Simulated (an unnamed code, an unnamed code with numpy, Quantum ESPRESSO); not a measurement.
# Quantum ESPRESSO and the unnamed code on the carriers of GeCl2 (invented, CdI2 type), part 4 of 5

How far can the band-edge numbers of GeCl2 (invented, CdI2 type) be trusted? Compute them twice, with different programs.

Quantum ESPRESSO 7.5 and the unnamed code; DFT PBEsol, scalar-relativistic, plane waves, GBRV ultrasoft pseudopotentials (the session's first sound run).

So far, bulk modulus (GPa): step 6 (deformation potentials, Quantum ESPRESSO) 4.1.

## (8) Modes, infrared intensities and the static constant, Quantum ESPRESSO

The dynamical matrix is diagonalised with the sum rule, and the modes' dipoles give the ionic part of the static constant.

dynmat.in reads:

```
&INPUT
  fildyn = 'g.dyn'
  asr    = 'simple'
  fileig = 'dynmat.eig'
  lperm  = .true.
/
```

Launch:

```bash
$ dynmat.x -in dynmat.in > dynmat.out
```

Numbers of over 12 decimals in the logs are rounded to 6 here.

The program printed:

```text
[banner, memory and clock lines left out]
Program DYNMAT v.7.5

     Reading Dynamical Matrix from file g.dyn
     ...Force constants read
     ...epsilon and Z* read
     A direction for q was not specified:TO-LO splitting will be absent

     Polarizability (A^3 units)
     multiply by 0.459970 for Clausius-Mossotti correction
        26.880277   -0.000000    0.000000
         0.000000   26.880277    0.000000
         0.000000    0.000000   13.603569

     IR activities are in (D/A)^2/amu units

# mode   [cm-1]    [THz]      IR
    1     -0.00   -0.0000    0.0000
    2     -0.00   -0.0000    0.0000
    3     -0.00   -0.0000    0.0000
    4     53.17    1.5939   11.6396
    5     53.17    1.5939   11.6396
    6    159.42    4.7794    0.0000
    7    159.42    4.7794    0.0000
    8    197.65    5.9254    0.0000
    9    238.30    7.1442    1.2134

Electronic dielectric permittivity tensor (relative, adimensional)
         5.216343   -0.000000    0.000000
         0.000000    5.216343    0.000000
         0.000000    0.000000    3.133807

 ... with zone-center polar mode contributions
       114.837018   -0.000000    0.000000
        -0.000000  114.837018   -0.000000
         0.000000   -0.000000    3.702625

0     0.000000   0.000000   )
 (  0.000000   0.000000     0.000000   0.000000    -0.707107   0.000000   )
 ( -0.000000   0.000000    -0.000000   0.000000     0.707107   0.000000   )
     freq (    9) =       7.144179 [THz] =     238.304153 [cm-1]
 ( -0.000000   0.000000    -0.000000   0.000000    -0.568072   0.000000   )
 ( -0.000000   0.000000     0.000000   0.000000     0.581934   0.000000   )
 (  0.000000   0.000000     0.000000   0.000000     0.581934   0.000000   )
 **************************************************************************
```

Unit eigenvectors of the mass-weighted matrix after the sum rule; no LO-TO term. Modes at Γ, with each element's share of the kinetic energy:

```
mode  frequency (cm⁻¹)     symmetry  Ge %  Cl %
   1               0.0   E_u L_3' I    51    49
   2               0.0   E_u L_3' I    51    49
   3               0.0  A_2u L_2' I    51    49
   4              53.2   E_u L_3' I    49    51
   5              53.2   E_u L_3' I    49    51
   6             159.4    E_g L_3 R     0   100
   7             159.4    E_g L_3 R     0   100
   8             197.6   A_1g L_1 R     0   100
   9             238.3  A_2u L_2' I    49    51
```

Displacements in mode 5 (53.2 cm⁻¹), the largest set to 1:
```
Ge1  0.32  0.98  0.00
Cl2 -0.33 -1.00  0.00
Cl3 -0.33 -1.00  0.00
```

Displacements in mode 9 (238.3 cm⁻¹), the largest set to 1:
```
Ge1  0.00  0.00  0.98
Cl2  0.00  0.00 -1.00
Cl3  0.00  0.00 -1.00
```

Each mode apart, no LO-TO term. Infrared lines, with heights relative to the strongest:

```
position (cm⁻¹)  lines merged        label  IR intensity, relative
             53             2   E_u L_3' I                     100
            159             2    E_g L_3 R                     0.0
            198             1   A_1g L_1 R                     0.0
            238             1  A_2u L_2' I                     5.2
```

ε₀ (ions relaxed, fixed cell):

```
114.8   0.0   0.0
  0.0 114.8   0.0
  0.0   0.0   3.7
```

The highest mode in this list at Γ, 238.3 cm⁻¹, has its largest share on Cl (51 % of the kinetic energy). The infrared spectrum is led by the line at 53 cm⁻¹ (E_u L_3' I), followed by 238 (A_2u L_2' I).

## (9) Bands over the whole zone, the unnamed code

This step: DFT PBEsol, scalar-relativistic, plane waves, PAW; PAW set soft_1 (unnamed code).

input.yaml reads:

```yaml
crystal:
  lattice:
    - [3.8513536758, 0.0, 0.0]
    - [-1.9256768379, 3.3353701222, 0.0]
    - [0.0, 0.0, 6.236632778]
  atoms:
    - { symbol: Ge, position: [0.0, 0.0, 0.0] }
    - { symbol: Cl, position: [0.3333333333, 0.6666666667, 0.235336229] }
    - { symbol: Cl, position: [0.6666666667, 0.3333333333, 0.764663771] }
kpoints:
  mp_grid: { grid: [9, 9, 4] }
  band_path:
    path:
      - [[0.0, 0.0, 0.0], [0.5, 0.0, 0.0], [0.33333333, 0.33333333, 0.0], [0.0, 0.0, 0.0], [0.0, 0.0, 0.5], [0.5, 0.0, 0.5], [0.33333333, 0.33333333, 0.5], [0.0, 0.0, 0.5]]
      - [[0.5, 0.0, 0.5], [0.5, 0.0, 0.0]]
      - [[0.33333333, 0.33333333, 0.5], [0.33333333, 0.33333333, 0.0]]
    npoints: 8
hamiltonian:
  xc: pbesol
  pseudopotentials: { kind: paw, paw: { folder: soft_1 }, xc_functional: pbe }
scf:
  occupations: { method: gaussian, width: 0.01 }
  n_extra_bands: 9
output:
  eigenvalues: true
  boltztrap: { nscf_kmesh: [18, 18, 8] }
checkpoint:
  read: start.run
  write: ck
  compress: false
  write_wavefunctions: false
  write_every: 100000
```

Launch:

```bash
$ dft run input.yaml --threads 4 --pin off --max-ram 9216MiB --backend cpu --events-out ev --progress --plain --runs-dir out
```

The program printed:

```text
Warning: checkpoint.read: basis.xc_grid differs: saved 2, current 1 (points along each axis for each point of the dense box; where the key is left out runs that use forces, runs that use the stress, dielectric runs by a finite field, finite-displacement phonons, runs of phonons.displacement_patterns under a GGA or a meta-GGA, phonons by method: dfpt, dielectric runs by the response, runs on support functions, runs on [...]
[...]
--- Band table (eV; the first three rows and the last of 43) ---
  k-point 0: bands = [... 10 lower, 0.8431, 0.8431, 1.1966, 1.7708, 5.3337, 6.7908, 6.7908, 10.4337, ... 5 higher]
  k-point 1: bands = [... 10 lower, 0.7757, 0.8738, 0.8738, 2.2051, 5.2649, 6.7533, 6.7533, 10.7532, ... 5 higher]
  k-point 2: bands = [... 10 lower, 0.7610, 0.8936, 0.8936, 2.4692, 5.1925, 6.7167, 6.7167, 11.3514, ... 5 higher]
  k-point 42: bands = [... 10 lower, -0.7705, 0.9535, 0.9535, 2.8514, 7.1089, 7.1089, 7.7955, 11.7322, ... 5 higher]
[key lines of the parts left out:]
SCF converged after 3 iterations
Free energy (F): -6377.376054 eV
Fermi energy:    4.021928 eV
```

It took 4.7 s on 4 threads; peak memory 0.46 GiB.

This step gave:

- free energy: -6377.3761 eV
- energy per atom: -2125.7920 eV
- volume per atom: 26.70 Å³/atom
- gap on the ground-state mesh: 2.341 eV
- direct gap on the ground-state mesh: 2.723 eV

Electronic bands along the path, in eV, zero at the Fermi level of the run; v1 is the highest filled band, c1 the lowest empty one:

```
    point     v4     v3     v2     v1    c1    c2    c3    c4
        Γ  -3.18  -3.18  -2.83  -2.25  1.31  2.77  2.77  6.41
  halfway  -3.94  -3.01  -2.94  -1.42  2.01  3.08  3.21  6.20
        M  -4.28  -3.26  -3.10  -1.79  2.19  3.45  4.07  5.29
  halfway  -4.33  -3.42  -3.28  -1.53  2.84  3.48  3.99  5.78
        K  -4.63  -3.45  -3.45  -1.42  3.56  3.56  3.85  6.63
  halfway  -3.59  -3.48  -2.91  -1.33  2.65  2.69  3.44  6.43
        Γ  -3.18  -3.18  -2.83  -2.25  1.31  2.77  2.77  6.41
  halfway  -3.25  -3.15  -3.15  -1.82  1.24  2.73  2.73  6.73
        A  -3.26  -3.13  -3.13  -1.55  1.17  2.69  2.69  7.33
  halfway  -3.73  -3.38  -3.10  -1.47  2.17  3.26  3.29  6.23
        L  -3.93  -3.22  -3.20  -1.90  2.36  3.61  3.63  5.72
  halfway  -4.31  -3.18  -3.06  -1.47  2.79  3.30  3.67  6.40
        H  -4.79  -3.07  -3.07  -1.17  3.09  3.09  3.77  7.71
  halfway  -3.73  -3.27  -3.20  -1.36  2.51  3.07  3.45  6.40
        A  -3.26  -3.13  -3.13  -1.55  1.17  2.69  2.69  7.33
jump to L  -3.93  -3.22  -3.20  -1.90  2.36  3.61  3.63  5.72
  halfway  -4.13  -3.18  -3.16  -1.88  2.28  3.54  3.83  5.51
        M  -4.28  -3.26  -3.10  -1.79  2.19  3.45  4.07  5.29
jump to H  -4.79  -3.07  -3.07  -1.17  3.09  3.09  3.77  7.71
  halfway  -4.71  -3.25  -3.25  -1.29  3.32  3.32  3.81  6.97
        K  -4.63  -3.45  -3.45  -1.42  3.56  3.56  3.85  6.63
```

The electronic bands as a text plot (rows in eV, shown from -5.7 to 5.3 only):

```
    5.1 |       +                                           +
    4.6 |
    4.1 |      +++++                                       ++
    3.7 |    ++ +++++++++              ++++++++++++      ++++++++
    3.2 |  +++++   ++  + +++         +++    ++++++++++       +++
    2.8 |+++      +     +++ ++++++++++      ++   ++  ++++
    2.3 |    +++++         ++         ++++++       +++   ++++
    1.8 | +++               +       ++                +
    1.4 |+                   +++++++                   ++
    0.9 |
    0.5 |
    0.0 |
   -0.4 |
   -0.9 |
   -1.4 |  ***     *********      *****      ************    ****
   -1.8 |**   *****         **  **     ******            ****
   -2.3 |                     **
   -2.7 |****            ******
   -3.2 |************ ***  *************************************
   -3.7 |***       ******** **    ******           ******       *
   -4.1 | * *******    *    *        * ******    **  **  ****
   -4.6 |  *    *******  ***          *     ***** ****      *****
   -5.0 |   **     ******              *     ** *****         ***
   -5.5 |     ******                    **********       *****
         Γ      M    K        Γ   A       L    H       A|L M|H  K
```

On this path the gap is indirect, 2.34 eV, with the valence top at H and the conduction bottom at A. The least direct gap is 2.72 eV.

## (10) Effective masses, the unnamed code

input.yaml, the sections that differ from step 9:

```yaml
kpoints:
  mp_grid: { grid: [9, 9, 4] }
output:
  eigenvalues: true
  eigenstates:
    kpoints:
      - [0.0, 0.0, -0.5]
      - [0.004903696, -0.002451848, -0.5]
      - [0.0, 0.004246725, -0.5]
      - [0.0, 0.0, -0.492059273]
      - [0.003467437, 0.00126917, -0.5]
      - [0.003467437, -0.004736606, -0.5]
      - [0.003467437, -0.001733718, -0.494385058]
      - [0.003467437, -0.001733718, -0.505614942]
      [... 151 more points cut here ...]
# crystal, hamiltonian, scf, checkpoint: as in step 9
```

The program printed:

```text
[...]
Crystal: 3 atoms, lattice volume = 80.114 Å³
Basis set: ecut = 420 eV, 1557 PW (Γ)
Bands: 23, of which v1, the nominal top of the filled ones, is band 14 counted from 1 (13 counted from 0)
Symmetry: 12 space group operations
[...]
k-points: 43 of 324
[...]
--- Band table (eV; the first three rows and the last of 43) ---
  k-point 0: bands = [... 10 lower, 0.8431, 0.8431, 1.1966, 1.7708, 5.3337, 6.7908, 6.7908, 10.4337, ... 5 higher]
  k-point 1: bands = [... 10 lower, 0.7757, 0.8738, 0.8738, 2.2051, 5.2649, 6.7533, 6.7533, 10.7532, ... 5 higher]
  k-point 2: bands = [... 10 lower, 0.7610, 0.8936, 0.8936, 2.4692, 5.1925, 6.7167, 6.7167, 11.3514, ... 5 higher]
  k-point 42: bands = [... 10 lower, -0.7705, 0.9535, 0.9535, 2.8514, 7.1089, 7.1089, 7.7955, 11.7322, ... 5 higher]
[key lines of the parts left out:]
SCF converged after 3 iterations
Free energy (F): -6377.376054 eV
Fermi energy:    4.021928 eV
```

Elapsed: 3 s, on 4 threads; peak memory 0.39 GiB.

Numbers from this step:

* gap: 2.341 eV
* least direct gap at the extrema: 2.723 eV

Principal masses from central differences at 0.008 and 0.03 1/Å; none where several bands meet, where no mass tensor could be fitted or where the gap at the point is too small for a parabola; further search points (duplicates, points on the flank of a listed extremum, points without a mass tensor) are left out. Band extrema:

```
      band  point      k1      k2    k3  valleys in the zone  degeneracy  E - E_VBM (eV)  direct gap there (eV)  m1 (m_e)  m2 (m_e)  m3 (m_e)  DOS mass of one valley (m_e)  conductivity mass (m_e)  non-parabolicity (1/eV)
conduction      A       0       0  -0.5                    1           1           2.341                  2.723     0.347     0.347      2.63                         0.681                    0.488                        -
   valence      H  0.3333  0.3333  -0.5                    2           1               0                  4.258      1.22      1.22      1.64                          1.35                     1.33                        -
```

Cartesian directions of the cell. Directional masses, by row:

```
      band  point  branch from the edge  offset from the edge (eV)  m along 100 (m_e)  m along 010 (m_e)  m along 001 (m_e)  m along 110 (m_e)  m along 101 (m_e)  m along 011 (m_e)  m along 111 (m_e)
conduction      A                     1                          0              0.347              0.347               2.64              0.347              0.612              0.613              0.488
   valence      H                     1                          0               1.22               1.22               1.63               1.22                1.4                1.4               1.33
```

The refined gap is 2.341 eV, within a few meV of the value on the ground-state mesh.

## (11) Transport from the interpolated bands, the unnamed code

This step: DFT PBEsol, scalar-relativistic, plane waves, PAW; PAW set soft_1 (unnamed code with numpy post-processing).

Numbers from this step:

| Property | Result |
| --- | --- |
| hole density-of-states mass at 300 K | 2.47 m_e, all valleys |
| gap used | 2.341 eV |

Mean of the diagonal. The Seebeck coefficient by n-type doping:

```
n-type doping (cm^-3)  300 K (μV/K)  600 K (μV/K)  900 K (μV/K)
               1.0e17          -647          -737          -784
               1.0e18          -449          -538          -586
               3.0e18          -356          -444          -491
               1.0e19          -256          -342          -388
               3.0e19          -171          -250          -294
               1.0e20         -93.6          -155          -195
               3.0e20         -40.5         -78.9          -112
               1.0e21         -13.9         -32.5         -64.5
```

Mean of the diagonal. Seebeck coefficient against p-type doping:

```
p-type doping (cm^-3)  300 K (μV/K)  600 K (μV/K)  900 K (μV/K)
               1.0e17           825           984          1039
               1.0e18           627           785           841
               3.0e18           533           691           746
               1.0e19           430           587           642
               3.0e19           338           493           548
               1.0e20           245           392           445
               3.0e20           177           304           352
               1.0e21           136           216           252
```

Settings: bands on 18×18×8 points, 1514 star functions (5 a point), sums on 90×90×50; no shift of the gap.

The thermal density-of-states mass of electrons, 0.72 mₑ, agrees with 0.68 mₑ from the curvature and the valley count.

## (12) Deformation potentials, the unnamed code

Numbers from this step:

| Item | Value |
| --- | --- |
| conduction volume potential | -1.628 eV, from the deepest semicore band |
| valence volume potential | 0.238 eV, from the deepest semicore band |
| longitudinal constants | 42.2, 42.2, 4.4 GPa, along x, y and z of the run's Cartesian frame, ions relaxed |
| effective acoustic potentials | 1.92, 1.05 eV, electrons and holes, as the scattering model takes them: the volume part, with a shear part where a uniaxial potential or b and d were obtained; below cubic symmetry the r.m.s. over the strain directions that were run, each counted once |
| bulk modulus | 4.2 GPa |
| volume deformation potential of the gap | -1.865 eV, dE_gap/dlnV |
| pressure coefficient of the gap | -257.7 meV/GPa |

[end of part 4 of 5]

[Launcher and loader lines and one remark on files are left out of these logs.]

[Logs are printed without paths, hosts, clocks, repeated set-up lines and the standing remarks that a program may print on its own settings, such as how far it seeks lower states.]

[Hosts, paths, dates, database ids (printed as entryN), source tags and the programs' standing remarks are cut or masked in the printed files.]
